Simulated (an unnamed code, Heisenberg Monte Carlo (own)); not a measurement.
**From J_ij to an ordering temperature, by hand: 1 ML Co on Pd(111), fcc site, 1 substrate layers, relaxed**

Task: from a short table of exchange couplings for 1 ML Co on Pd(111), fcc site, 1 substrate layers, relaxed, derive the molecular field and what follows from it.

Program: the unnamed code. Level of theory: PBE; plane-wave spin-polarised DFT, collinear, PAW, exchange couplings from one run's states; PAW set soft_1. Results are calculated unless marked as measured.

In doubt: couplings from runs with rigid moments are approximate, which bears on exchange couplings and what follows from them.

## 1. Starting point

The cell holds 2 atoms: 1 Pd and 1 Co. Cell: a = 2.753 Å, b = 2.753 Å, c = 16.091 Å, α = 90.0°, β = 90.0°, γ = 120.0°. Relaxed from a cell built as: pseudomorphic film on a typed substrate lattice, hard-sphere layer spacings, unrelaxed, 14 A of vacuum. Vacuum lies along c.

## 2. Given

Input file input.yaml:

```yaml
crystal:
  lattice:
    - [2.75276691, -2.9e-07, 0.0]
    - [-1.37638321, 2.38396622, 0.0]
    - [0.0, 0.0, 16.090928]
  atoms:
    - { symbol: Pd, position: [0.0, 0.0, 0.43725819] }
    - { symbol: Co, position: [0.66666667, 0.33333333, 0.56274181], spin: 2.1 }
magnetization:
  spin_polarized: true
kpoints:
  mp_grid: { grid: [18, 18, 1] }
  band_path:
    path:
      - [0.0, 0.0, 0.0]
      - [0.4999999997, -1.1e-09, 0.0]
      - [0.3333333331, 0.3333333324, 0.0]
      - [0.0, 0.0, 0.0]
    npoints: 11
hamiltonian:
  xc: pbe
  pseudopotentials: { kind: paw, paw: { folder: soft_1 } }
scf:
  occupations: { method: fermi_dirac, width: 0.1 }
  lower_state_search: "off"
output:
  write_bands: true
  eigenstates:
    nscf_kmesh: { grid: [32, 32, 1] }
    top_band: c27
    exchange_couplings: { magnetic: [{ species: Co }] }
checkpoint:
  read: ground.run
```

Command:

```console
$ dft run input.yaml --threads 4 --pin off --max-ram 8192MiB --backend cpu --events-out ev --progress --plain --runs-dir out
```

Numbers of over 12 decimals in the logs are rounded to 6 here.

The program printed:

```text
[...]
k-point 0 ↑: bands = [... 14 lower, -1.5087, -0.7732, -0.7732, -0.2241, 0.1724, 0.1724, 2.2306, 5.8752, ... 1 higher]
  k-point 1 ↑: bands = [... 14 lower, -1.4876, -0.8498, -0.7711, -0.1540, 0.0976, 0.1698, 2.4540, 5.9619, ... 1 higher]
  k-point 2 ↑: bands = [... 14 lower, -1.4188, -0.9881, -0.7520, -0.3186, 0.1620, 0.2963, 2.9938, 6.2172, ... 1 higher]
  k-point 36 ↓: bands = [... 14 lower, 0.3716, 1.1913, 1.2108, 1.4206, 6.3686, 6.5545, 7.1995, 9.2239, ... 1 higher]
[key lines of the parts left out:]
SCF converged after 3 iterations
Magnetization: 2.3593 μB (18.6796 up, 16.3204 down)
Free energy (F): -12097.530792 eV
Fermi energy:    1.130898 eV
```

Wall time 5.2 min (4 threads of Arm Neoverse V2, shared host); peak memory 1.8 GiB.

This run about the ferromagnetic state, at constrained moments, gave the couplings below. The convention is E = −Σ J_ij e_i·e_j over ordered pairs of unit vectors, so every pair counts twice and J > 0 favours parallel moments. The Co atoms that carry the moments see the same couplings, so one of them stands for all; s is +1 for neighbours whose moment is parallel in this state and −1 for opposed ones.

```csv
distance (Å),neighbours z,s,J (meV)
2.75,6,+1,24.3
4.77,6,+1,2.76
```

Shells beyond 4.77 Å are left out: from this cut on the running sum stays, over the next shells, within 2.5 % of the sum out to 5.5 Å, so closeness to the program's value is partly built in; the exercise shows the formula.

## 3. The molecular field

In mean field each spin sees h = 2 J₀ m along its own direction, with J₀ = Σ z s J (the 2 comes from counting each pair twice). For classical unit spins m = coth x − 1/x with x = h/k_BT, which is x/3 for small x, so order sets in at k_BT = 2 J₀/3.

| distance (Å) | z × s × J | term (meV) | running J₀ (meV) | 2 J₀/3k_B (K) |
| --- | --- | --- | --- | --- |
| 2.75 | 6 × (+1) × (24.3) | 146 | 146 | 1128 |
| 4.77 | 6 × (+1) × (2.76) | 16.6 | 162 | 1256 |

With k_B = 0.08617 meV/K: T = 2 × 162.4 / (3 × 0.08617) = 1256 K. The program, summing all shells, gives 1217 K.

## 4. Spin waves

A small precession e_i ∝ exp(iq·R_i) about the ferromagnet obeys ħω(q) = (2g/μ)[J(0) − J(q)], without damping, with g = 2, μ = 2.354 the moment in Bohr magnetons that a rotation carries, and J(q) = Σ J cos(q·R). At the point M, q = (0.500, 0.000, 0.000) in fractions of the reciprocal vectors:

| distance (Å) | z | Σ cos(q·R) | (z − Σ cos) × J (meV) |
| --- | --- | --- | --- |
| 2.75 | 6 | -2.00 | 194 |
| 4.77 | 6 | -2.00 | 22.1 |

The sum is 216 meV, so ħω = 4 × 216.5 / 2.354 = 368 meV. The program's branch has 357 meV there.

## 5. A check against total energies

The energy of a collinear order is −Σ z s J a spin, with the signs s of that order. Summed by program over every pair out to 5.5 Å, against the free energies of self-consistent runs at a smearing of 0.1 eV (meV a magnetic atom, above «ferro +»; q in fractions of the reciprocal vectors of the smallest cell):

| typed order | from the couplings | self-consistent | largest moment (μB) |
| --- | --- | --- | --- |
| antiferro q=(0,1/2,0) +− | 217 | 212 | 1.99 |

## 6. Outcome

```json
{
 "J₀ from the table": "162 meV",
 "mean-field temperature by hand": "1256 K",
 "mean-field temperature of the program": "1217 K",
 "magnon at M, by hand and by the program": "368 and 357 meV"
}
```

**Reading.** The table gives J₀ = 162 meV and a mean-field temperature of 1256 K, 3.2 % from the program's value. Summed by distance, the neighbours at 2.75 Å support the order most, with 146 meV. The couplings miss the energies of the other orders by up to 2 %; leaving out the last 1 Å of pairs moves the sums by up to 22.1 meV.

**Limits.** Isotropic couplings in fewer than three dimensions give no order above 0 K, so the mean-field number is a scale of the couplings and no transition. Couplings at another state differ pair by pair by 24 % of their summed size (both at constrained moments), so a Heisenberg model is only rough here. In sibling runs with other settings (the kind of rotation; 1 of 1 at rigid moments) this order has 1118 K in mean field. This exercise is set only for crystals whose listed pairs give the program's mean-field value within 4 %, so that agreement is no test of the method. Temperatures are for classical spins of fixed length. The self-consistent state leaves out spin–orbit coupling, though moments sit on 4d or 5d atoms. The program's own search for lower states was off in the run that this rests on.

[Logs and program files are shortened in this print: banners, set-up blocks, solver, clock and traceback lines can be left out without a mark of their own.]

[Logs are printed without paths, hosts, clocks, repeated set-up lines and the standing remarks that a program may print on its own settings, such as how far it seeks lower states.]

[Hosts, paths, dates, database ids (printed as entryN), source tags and the programs' standing remarks are cut or masked in the printed files.]

[Where a cell is said to come from a database of computed structures, the database is the Materials Project.]
